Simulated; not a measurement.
# Simulated STM of Y2CO2 MXene, 3 layers, AB

Wanted: filled- and empty-state images of Y2CO2 MXene, 3 layers, AB.

Method: plane-wave DFT, LDA, built-in PAW, in the first sound run; inputs show where later runs differ.

**1. The structure**

The cell holds 15 atoms: 6 O, 6 Y and 3 C. Cell: a = 3.478 Å, b = 3.478 Å, c = 74.188 Å, α = 90.0°, β = 90.0°, γ = 120.0°. Vacuum lies along c.

Coordinates:

```xyz
15
Lattice="3.4778 0.0000 0.0000 -1.7389 3.0118 0.0000 0.0000 0.0000 74.1879" Properties=species:S:1:pos:R:3
O     0.0000    2.0079   26.3000
Y     1.7389    1.0039   27.5591
C     0.0000    0.0000   28.9313
Y     0.0000    2.0079   30.3035
O     1.7389    1.0039   31.5626
O     1.7389    1.0039   34.4626
Y     0.0000    0.0000   35.7217
C     0.0000    2.0079   37.0939
Y     1.7389    1.0039   38.4662
O     0.0000    0.0000   39.7253
O     0.0000    2.0079   42.6253
Y     1.7389    1.0039   43.8844
C     0.0000    0.0000   45.2566
Y     0.0000    2.0079   46.6288
O     1.7389    1.0039   47.8879
```

**2. Relaxing the slab**

The starting cell is a guess, so the in-plane lattice and the atoms are relaxed first, with the slab cut off from its images along the normal.

Contents of input.yaml:

```yaml
crystal:
  lattice:
    - [3.47776, 0.0, 0.0]
    - [-1.73888, 3.0118285083, 0.0]
    - [0.0, 0.0, 74.1878988595]
  atoms:
    - { symbol: O, position: [0.3333333333, 0.6666666667, 0.354505255] }
    - { symbol: "Y", position: [0.6666666667, 0.3333333333, 0.3714768238] }
    - { symbol: C, position: [0.0, 0.0, 0.3899735256] }
    - { symbol: "Y", position: [0.3333333333, 0.6666666667, 0.4084702274] }
    - { symbol: O, position: [0.6666666667, 0.3333333333, 0.4254417963] }
    - { symbol: O, position: [0.6666666667, 0.3333333333, 0.4645317293] }
    - { symbol: "Y", position: [0.0, 0.0, 0.4815032982] }
    - { symbol: C, position: [0.3333333333, 0.6666666667, 0.5] }
    - { symbol: "Y", position: [0.6666666667, 0.3333333333, 0.5184967018] }
    - { symbol: O, position: [0.0, 0.0, 0.5354682707] }
    - { symbol: O, position: [0.3333333333, 0.6666666667, 0.5745582037] }
    - { symbol: "Y", position: [0.6666666667, 0.3333333333, 0.5915297726] }
    - { symbol: C, position: [0.0, 0.0, 0.6100264744] }
    - { symbol: "Y", position: [0.3333333333, 0.6666666667, 0.6285231762] }
    - { symbol: O, position: [0.6666666667, 0.3333333333, 0.645494745] }
  periodic: [true, true, false]
kpoints:
  mp_grid: { grid: [9, 9, 1] }
hamiltonian:
  xc: lda
scf:
  occupations: { method: fermi_dirac, width: 0.05 }
  convergence: { dr2_threshold: 1.0e-09 }
relax:
  f_tol: 0.015
  max_steps: 90
  cell: {}
output:
  write_potential: true
  write_density: true
  volumetric_format: npy
```

Run with:

```bash
$ dft run input.yaml --threads 4 --pin off --max-ram 6144MiB --backend cpu --events-out ev --progress --plain --runs-dir out
```

Numbers of over 12 decimals in the logs are rounded to 6 here.

The log of the run:

```text
Warning: relax.cell: scf.convergence.dr2_threshold = 1e-9 eV is looser than the 1.50331427587e-10 eV advised for a relaxation that steers and ends on the stress (1e-10 eV for each atom of the cell: 15, times the square of relax.cell.stress_2d_tol = 0.05 N/m over 31.6 Å (the atoms' height at the walk's start and 5 Å past either face), 1.583e-2 GPa, over a crystal's default 0.05). What an SCF threshold leaves in a stress goes as its square root, and in the free energy as the threshold itself, and one threshold admits the most on a small cell: [figures from the program's tests cut] Set scf.convergence.dr2_threshold to 1.50331427587e-10 eV or tighter. [rest of the remark cut]
Engine: dft, aarch64-unknown-linux-gnu
Pseudopotentials: kind: paw
Pseudopotential: O, paw, valence charge 6, recommended cutoff 420 eV (normal), O.paw
Pseudopotential: Y, paw, valence charge 11, recommended cutoff 420 eV (normal), Y.paw
Pseudopotential: C, paw, valence charge 4, recommended cutoff 420 eV (normal), C.paw
Functional definition: SPW92
  exchange = slater_x
  correlation = pw_c
Crystal: 15 atoms, lattice volume = 777.075 Å³
Basis set: ecut = 420 eV, 15133 PW (Γ)
Bands: 72, of which v1, the nominal top of the filled ones, is band 57 counted from 1 (56 counted from 0)
Symmetry: 6 space group operations
Space group: P3m1 (ITA 156), of the structure as read, at distance tolerance 9.2e-5 Å
k-points: 12 of 81 (time reversal used)
Non-local potential: O, projectors of the file, l = 0: 2, l = 1: 2, l = 2: 1
Non-local potential: Y, projectors of the file, l = 0: 3, l = 1: 2, l = 2: 2, l = 3: 1
Non-local potential: C, projectors of the file, l = 0: 2, l = 1: 2, l = 2: 1
PAW form: soft (Blöchl's): semilocal exchange-correlation on the pseudo side does not see the compensation charge
PAW frozen core: O, regenerated for the run's functional, and the local potential with it (the file was generated under x = pbe(κ = 0.804, μ = 0.219515), c = pbe(β = 0.066725))
PAW frozen core: Y, regenerated for the run's functional, and the local potential with it (the file was generated under x = pbe(κ = 0.804, μ = 0.219515), c = pbe(β = 0.066725))
PAW frozen core: C, regenerated for the run's functional, and the local potential with it (the file was generated under x = pbe(κ = 0.804, μ = 0.219515), c = pbe(β = 0.066725))
PAW one-centre angular grid: O, 110 points (default); XC on 64 Gauss nodes
PAW one-centre angular grid: Y, 590 points (default); XC on 64 Gauss nodes
PAW one-centre angular grid: C, 110 points (default); XC on 64 Gauss nodes
Initial density: superposition of atomic densities (neutral atoms: chi_scale 0, normalization atom), corrected by the library's trained network
Initial wavefunctions: pseudopotential atomic-orbital guess
Functional: x = slater, c = lda
SCF iter   1: F=—  HF=-26537.016204 eV  |F-HF|=—  |Δ(HF+E_count)|=         —  Δρ=9.17e-3  dr2=1.04e0  ethr=1.77e-3  ⟨swp⟩=11.4  Hψ=5310  notcnv=0  defer=50
preconditioner: auto → LDOS  [metal: Δε(μ)=0.030 eV  Ē_g=14.052 eV  σ=0.050 eV  W_gap=0.15  n_scr=46 (ndim 8)  ℏωp=13.5 eV  f_vac=0.678  D(μ)=17.84/eV (n_scr^D=48)  β→1.0]
SCF iter   2: F=—  HF=-26536.905563 eV  |F-HF|=—  |Δ(HF+E_count)|=   1.11e-1  Δρ=2.97e-3  dr2=1.79e-1  ethr=9.09e-4  ⟨swp⟩=3.0  Hψ=1550  notcnv=0  defer=57
SCF iter   3: F=—  HF=-26536.904270 eV  |F-HF|=—  |Δ(HF+E_count)|=   1.29e-3  Δρ=1.66e-3  dr2=2.86e-2  ethr=1.57e-4  ⟨swp⟩=3.2  Hψ=1670  notcnv=0  defer=57
SCF iter   4: F=—  HF=-26536.900575 eV  |F-HF|=—  |Δ(HF+E_count)|=   3.69e-3  Δρ=4.30e-4  dr2=5.69e-3  ethr=2.51e-5  ⟨swp⟩=3.2  Hψ=1899  notcnv=0  defer=57
SCF iter   5: F=—  HF=-26536.900178 eV  |F-HF|=—  |Δ(HF+E_count)|=   3.97e-4  Δρ=2.00e-4  dr2=8.27e-4  ethr=4.99e-6  ⟨swp⟩=2.7  Hψ=1489  notcnv=0  defer=57
SCF iter   6: F=—  HF=-26536.900156 eV  |F-HF|=—  |Δ(HF+E_count)|=   2.20e-5  Δρ=1.01e-4  dr2=2.07e-4  ethr=7.26e-7  ⟨swp⟩=2.3  Hψ=1378  notcnv=0  defer=57
SCF iter   7: F=—  HF=-26536.900158 eV  |F-HF|=—  |Δ(HF+E_count)|=   1.83e-6  Δρ=4.28e-5  dr2=3.43e-5  ethr=1.81e-7  ⟨swp⟩=2.2  Hψ=1183  notcnv=0  defer=57
SCF iter   8: F=—  HF=-26536.900160 eV  |F-HF|=—  |Δ(HF+E_count)|=   1.72e-6  Δρ=1.44e-5  dr2=6.51e-6  ethr=3.01e-8  ⟨swp⟩=2.4  Hψ=1378  notcnv=0  defer=57
SCF iter   9: F=—  HF=-26536.900025 eV  |F-HF|=—  |Δ(HF+E_count)|=   1.35e-4  Δρ=6.52e-6  dr2=7.32e-7  ethr=5.71e-9  ⟨swp⟩=2.5  Hψ=1412  notcnv=0  defer=57
SCF iter  10: F=—  HF=-26536.900025 eV  |F-HF|=—  |Δ(HF+E_count)|=   1.52e-8  Δρ=2.12e-6  dr2=2.10e-7  ethr=6.42e-10  ⟨swp⟩=2.8  Hψ=1530  notcnv=0  defer=57
SCF iter  11: F=—  HF=-26536.900025 eV  |F-HF|=—  |Δ(HF+E_count)|=   7.46e-9  Δρ=6.95e-7  dr2=8.09e-9  ethr=1.84e-10  ⟨swp⟩=2.0  Hψ=1123  notcnv=0  defer=57
SCF iter  12: F=—  HF=-26536.900025 eV  |F-HF|=—  |Δ(HF+E_count)|=  3.64e-11  Δρ=2.59e-7  dr2=1.21e-9  ethr=7.09e-12  ⟨swp⟩=3.2  Hψ=1906  notcnv=0  defer=57
SCF iter  13: F=-26536.900025 eV  HF=-26536.900025 eV  |F-HF|=9.31e-10  |Δ(HF+E_count)|=  5.82e-11  Δρ=1.36e-7  dr2=3.73e-10  ethr=1.00e-12  ⟨swp⟩=10.8  Hψ=6386  notcnv=0
SCF 1 converged in 13 iterations: F = -26536.900025 eV  dr2 = 3.73e-10
  greatest PAW one-centre occupation: 0.993 electrons in one spin orbital (limit 2), on the Y atom at site 8 (counted from 0), in its partial waves of l = 0
relax step   1: F+E_penalty+E_count = -26536.90002471 eV  Δ(F+E_penalty+E_count) = +0.000e0 eV  max|allowed force component| = 5.310e0 eV/Å  Δτ_max = 0.0000 Å  P = -6.903 N/m  Ω = 777.075 Å³  fix = [c, alpha, beta]  reactions: c +0.000 N/m  (13 SCF iters, accepted)
Crystal: 15 atoms, lattice volume = 777.402 Å³
Basis set: ecut = 420 eV, 15157 PW (Γ)
Initial density: handed on by an earlier stage of this run
Initial wavefunctions: those handed on with the density
SCF iter   1: F=—  HF=-26545.255126 eV  |F-HF|=—  |Δ(HF+E_count)|=         —  Δρ=3.32e-2  dr2=1.37e1  ethr=3.10e-3  ⟨swp⟩=10.8  Hψ=3894  notcnv=0  defer=41
preconditioner: auto → LDOS  [metal: Δε(μ)=0.014 eV  Ē_g=14.856 eV  σ=0.050 eV  W_gap=0.07  n_scr=46 (ndim 8)  ℏωp=13.5 eV  f_vac=0.671  D(μ)=13.31/eV (n_scr^D=40)  β→1.0]
SCF iter   2: F=—  HF=-26543.746458 eV  |F-HF|=—  |Δ(HF+E_count)|=    1.51e0  Δρ=2.18e-2  dr2=2.82e0  ethr=3.10e-3  ⟨swp⟩=3.4  Hψ=1816  notcnv=0  defer=62
SCF iter   3: F=—  HF=-26543.381908 eV  |F-HF|=—  |Δ(HF+E_count)|=   3.65e-1  Δρ=9.92e-3  dr2=2.12e0  ethr=2.48e-3  ⟨swp⟩=2.6  Hψ=1493  notcnv=0  defer=62
SCF iter   4: F=—  HF=-26543.194353 eV  |F-HF|=—  |Δ(HF+E_count)|=   1.88e-1  Δρ=7.80e-3  dr2=9.23e-1  ethr=1.86e-3  ⟨swp⟩=1.8  Hψ=970  notcnv=0  defer=62
[...]
relax step   9: F+E_penalty+E_count = -26544.46090548 eV  Δ(F+E_penalty+E_count) = -6.290e-5 eV  max|allowed force component| = 1.448e-2 eV/Å  Δτ_max = 0.0419 Å  P = -0.014 N/m  Ω = 775.827 Å³  energy of the carried Pulay correction = +1.205e-3 eV  fix = [c, alpha, beta]  reactions: c -0.000 N/m  (13 SCF iters, accepted)
relax step  10: F+E_penalty+E_count = -26544.45984307 eV  Δ(F+E_penalty+E_count) = +1.062e-3 eV  max|allowed force component| = 1.450e-2 eV/Å  Δτ_max = 0.0000 Å  P = -0.079 N/m  Ω = 775.827 Å³  fix = [c, alpha, beta]  reactions: c -0.000 N/m  stress off target by 7.87e-2 N/m on what of the cell is left free  SCF on the basis re-selected at this cell (its energy is not comparable with the rows above)  (5 SCF iters)
relax step  11: F+E_penalty+E_count = -26544.46011900 eV  Δ(F+E_penalty+E_count) = -2.759e-4 eV  max|allowed force component| = 4.875e-3 eV/Å  Δτ_max = 0.0055 Å  P = -0.005 N/m  Ω = 775.579 Å³  energy of the carried Pulay correction = +2.291e-4 eV  fix = [c, alpha, beta]  reactions: c -0.000 N/m  (11 SCF iters, accepted)
iter 1 solved again at ethr=6.20e-8 eV; its pass at ethr=3.10e-3 eV (dr2=7.06e-5 eV) is discarded
SCF iter   1: F=—  HF=-26544.460038 eV  |F-HF|=—  |Δ(HF+E_count)|=         —  Δρ=1.35e-6  dr2=5.20e-9  ethr=6.20e-8  ⟨swp⟩=6.8  Hψ=9731  notcnv=0
eigensolver tolerance schedule: the retry pair's looser diagonalisation over-reported the residual by 13592.50 of it (diagonalisation noise at 0.37 of the residual, at the tolerance the schedule requests for it); recorded, not acted on — ethr = c·dr2/N_el stays at c = 1.0e-1
preconditioner: auto → LDOS  [metal: Δε(μ)=0.004 eV  Ē_g=14.693 eV  σ=0.050 eV  W_gap=0.02  n_scr=46 (ndim 8)  ℏωp=13.5 eV  f_vac=0.682  D(μ)=15.74/eV (n_scr^D=44)  β→1.0]
SCF iter   2: F=—  HF=-26544.459905 eV  |F-HF|=—  |Δ(HF+E_count)|=   1.32e-4  Δρ=7.13e-7  dr2=6.57e-9  ethr=4.56e-12  ⟨swp⟩=5.5  Hψ=3429  notcnv=0
SCF iter   3: F=—  HF=-26544.459905 eV  |F-HF|=—  |Δ(HF+E_count)|=  9.13e-10  Δρ=2.23e-7  dr2=1.93e-9  ethr=4.56e-12  ⟨swp⟩=2.4  Hψ=1238  notcnv=0
SCF iter   4: F=-26544.459905 eV  HF=-26544.459905 eV  |F-HF|=1.20e-10  |Δ(HF+E_count)|=  3.78e-10  Δρ=1.62e-7  dr2=5.76e-10  ethr=1.00e-12  ⟨swp⟩=17.9  Hψ=7208  notcnv=0
SCF 12 converged in 4 iterations: F = -26544.459905 eV  dr2 = 5.76e-10
relax step  12: F+E_penalty+E_count = -26544.45990536 eV  Δ(F+E_penalty+E_count) = +2.136e-4 eV  max|allowed force component| = 4.887e-3 eV/Å  Δτ_max = 0.0000 Å  P = -0.007 N/m  Ω = 775.579 Å³  fix = [c, alpha, beta]  reactions: c -0.000 N/m  stress off target by 6.99e-3 N/m on what of the cell is left free  SCF on the basis re-selected at this cell (its energy is not comparable with the rows above)  (4 SCF iters)
basis re-selected at this cell: Δ(F+E_penalty+E_count) = +2.136e-4 eV, ΔP = -0.002 N/m vs the last step (what re-selecting the basis moved, of the pressure what is left beyond the Pulay correction that the steps carried, after the strain that the cell walked since its last selection, with what the two solves' SCF thresholds leave and, on support functions, any second-order correction that the steps lacked; it is no m [...]
WARN: The output density's exchange-correlation potential varies sharply where the density is thin. Do not read a vacuum level from v_tot or v_xc, or from such a field of the output density. On a cell that repeats whose density bears no net charge and no dipole along the vacuum's axis use v_es (v_loc + v_h of the components); under efield.dipole_correction with no amplitude use v_es + v_field, which holds any externa [...]
SCF converged after 4 iterations
Free energy (F): -26544.459905 eV
Harris-Foulkes:  -26544.459905 eV  (|F-HF|=1.20e-10)
Internal energy: -26544.338065 eV  (E = F + TS)
E sigma→0 (E₀):  -26544.398985 eV
Entropy (-TS):   -0.121840 eV (-8.123 meV/atom)
Fermi energy:    -5.994803 eV
--- Per-component energies (eV) ---
  E_band       = -2246.593463
  E_kinetic    = 3143.270796
  E_local      = -1214645.963671  (includes V_loc(G=0)·N_el)
  E_nonlocal   = 708.221273
  E_hartree    = 605529.854156
  E_xc         = -1611.846166
  E_vxc        = -1933.029227  (∫ρ·V_xc dr)
  E_paw        = -17501.000643  (= ΣΔE_a)
  E_vpaw       = -578.807211  (= ΣTr[D̂ρ^β])
  E_aug_tail   = 0.015042  (compensation charges beyond the density's cutoff)
  E_ewald      = 597830.363607
  E_core_change = 2.747541  (= ΣΔE_core)
  E_smearing   = -0.121840  (= −TS)
  E_closure    = -0.000000  (closes the sum)
  Σ components = -26544.459905   (vs F -26544.459905, Δ=0.00e0)
--- Forces (eV/Å), atoms counted from 1 ---
  atom   1  O     -0.00000000     0.00000000     0.00084740
  atom   2  Y      0.00000000    -0.00000000    -0.00151967
  atom   3  C      0.00000000    -0.00000000     0.00039785
  atom   4  Y      0.00000000     0.00000000     0.00061680
  atom   5  O      0.00000000    -0.00000000     0.00033012
  atom   6  O     -0.00000000     0.00000000    -0.00090230
  atom   7  Y      0.00000000    -0.00000000    -0.00047014
  atom   8  C      0.00000000    -0.00000000    -0.00232295
  atom   9  Y      0.00000000     0.00000000     0.00493934
  atom  10  O     -0.00000000    -0.00000000    -0.00154991
  atom  11  O     -0.00000000     0.00000000     0.00111452
  atom  12  Y      0.00000000    -0.00000000    -0.00455778
  atom  13  C      0.00000000     0.00000000     0.00154115
  atom  14  Y     -0.00000000     0.00000000     0.00209346
  atom  15  O      0.00000000    -0.00000000     0.00023402
  max |Σ_I F_I| component: 7.92e-4 eV/Å
--- 2D stress c σ (N/m, compression-positive) ---
       -0.006988       0.000000      -0.000000
        0.000000      -0.006988      -0.000000
       -0.000000      -0.000000      -0.000000
  P = ½ c Tr σ = -0.0070 N/m
--- Band table (eV; the first three rows and the last of 12) ---
  k-point 0: bands = [... 53 lower, -6.1181, -4.8347, -4.8347, -4.8262, -4.8262, -4.8242, -4.8242, -1.7417, ... 11 higher]
  k-point 1: bands = [... 53 lower, -5.9914, -5.4287, -5.4093, -5.3950, -5.0274, -5.0171, -5.0151, -1.6829, ... 11 higher]
  k-point 2: bands = [... 53 lower, -6.4013, -5.9395, -5.9088, -5.8804, -5.3901, -5.3803, -5.3785, -1.9443, ... 11 higher]
  k-point 11: bands = [... 53 lower, -6.8000, -6.7804, -6.7556, -6.7548, -6.7405, -6.7397, -6.6791, -1.9740, ... 11 higher]
  the weakly bound empty levels are not read free of the cell's end (no_gap_told)
--- Relaxed structure (10 steps of the walk, 10 accepted, 2 SCFs on fresh bases) ---
  F+E_penalty+E_count = -26544.45990536 eV   max|allowed force component| = 4.887e-3 eV/Å   (the final SCF, on the basis selected at the relaxed cell)
  cell:  # Å, volume = 775.5793 Å³
    - [3.474412, 0.0, 0]
    - [-1.737206, 3.008929, 0]
    - [0, 0, 74.1878988595]
  atoms:
    - { symbol: O, position: [0.333333, 0.666667, 0.358816] }
    - { symbol: Y, position: [0.666667, 0.333333, 0.368675] }
    - { symbol: C, position: [-1.8257000845975394e-17, -1.8503717076816678e-17, 0.391742] }
    - { symbol: Y, position: [0.333333, 0.666667, 0.414770] }
    - { symbol: O, position: [0.666667, 0.333333, 0.424638] }
    - { symbol: O, position: [0.666667, 0.333333, 0.469750] }
    - { symbol: Y, position: [-1.8257000845975394e-17, -1.8503717076816678e-17, 0.479611] }
    - { symbol: C, position: [0.333333, 0.666667, 0.502644] }
    - { symbol: Y, position: [0.666667, 0.333333, 0.525623] }
    - { symbol: O, position: [-1.8257000845975397e-17, -1.8503717076816678e-17, 0.535542] }
    - { symbol: O, position: [0.333333, 0.666667, 0.572719] }
    - { symbol: Y, position: [0.666667, 0.333333, 0.582641] }
    - { symbol: C, position: [-1.8257000845975394e-17, -1.8503717076816678e-17, 0.605614] }
    - { symbol: Y, position: [0.333333, 0.666667, 0.628676] }
    - { symbol: O, position: [0.666667, 0.333333, 0.638538] }
```

Wall time 4.6 min (4 threads of Arm Neoverse V2, shared host); peak memory 1.6 GiB.

Step by step:

```tsv
step	energy less that of the first step (eV)	largest force component (eV/Å)	volume (Å³)
1	0.0000	5.3102	777.08
2	-6.1795	2.2644	777.40
3	-7.2693	0.8707	761.37
4	-7.5409	0.1326	778.74
5	-7.5584	0.0441	774.56
6	-7.5604	0.0370	774.99
7	-7.5606	0.0181	775.49
8	-7.5608	0.0096	775.72
9	-7.5609	0.0145	775.83
10*	-7.5598	0.0145	775.83
11	-7.5601	0.0049	775.58
12*	-7.5599	0.0049	775.58
```

Relaxation steps marked * repeat the geometry before them on a plane-wave basis chosen anew for their cell, so energy and pressure can jump there.

The run keeps the 6 symmetry operations that it works with, so distortions that break them were not tested.

```tsv
cell as run	before	after	change
a (Å)	3.478	3.474	-0.1 %
b (Å)	3.478	3.474	-0.1 %
```

The atoms that moved most (Å, along periodic axes as changes of fractional coordinates times the final cell, across vacuum about the mean position):

```tsv
atom	dx	dy	dz	length
Y12	0.000	0.000	-0.659	0.659
Y9	0.000	0.000	0.529	0.529
O15	0.000	0.000	-0.516	0.516
Y4	0.000	0.000	0.467	0.467
O6	0.000	0.000	0.387	0.387
C13	0.000	0.000	-0.327	0.327
O1	0.000	0.000	0.320	0.320
Y2	0.000	0.000	-0.208	0.208
```

Final coordinates:

```cif
data_structure
_symmetry_space_group_name_H-M 'P 1'
_symmetry_Int_Tables_number 1
_cell_length_a 3.4744
_cell_length_b 3.4744
_cell_length_c 74.1879
_cell_angle_alpha 90.000
_cell_angle_beta 90.000
_cell_angle_gamma 120.000
_cell_volume 775.58
loop_
_atom_site_label
_atom_site_type_symbol
_atom_site_fract_x
_atom_site_fract_y
_atom_site_fract_z
_atom_site_occupancy
O1 O 0.33333 0.66667 0.35882 1
Y2 Y 0.66667 0.33333 0.36868 1
C3 C 0.00000 0.00000 0.39174 1
Y4 Y 0.33333 0.66667 0.41477 1
O5 O 0.66667 0.33333 0.42464 1
O6 O 0.66667 0.33333 0.46975 1
Y7 Y 0.00000 0.00000 0.47961 1
C8 C 0.33333 0.66667 0.50264 1
Y9 Y 0.66667 0.33333 0.52562 1
O10 O 0.00000 0.00000 0.53554 1
O11 O 0.33333 0.66667 0.57272 1
Y12 Y 0.66667 0.33333 0.58264 1
C13 C 0.00000 0.00000 0.60561 1
Y14 Y 0.33333 0.66667 0.62868 1
O15 O 0.66667 0.33333 0.63854 1
```

Numbers from this step:

```
energy at zero smearing : -26544.3990 eV
```

The lattice constant a goes from 3.478 to 3.474 Å.

[end of part 1 of 3]

[Logs are printed without paths, hosts, clocks, repeated set-up lines and the standing remarks that a program may print on its own settings, such as how far it seeks lower states.]

[Hosts, paths, dates, database ids (printed as entryN), source tags and the programs' standing remarks are cut or masked in the printed files.]
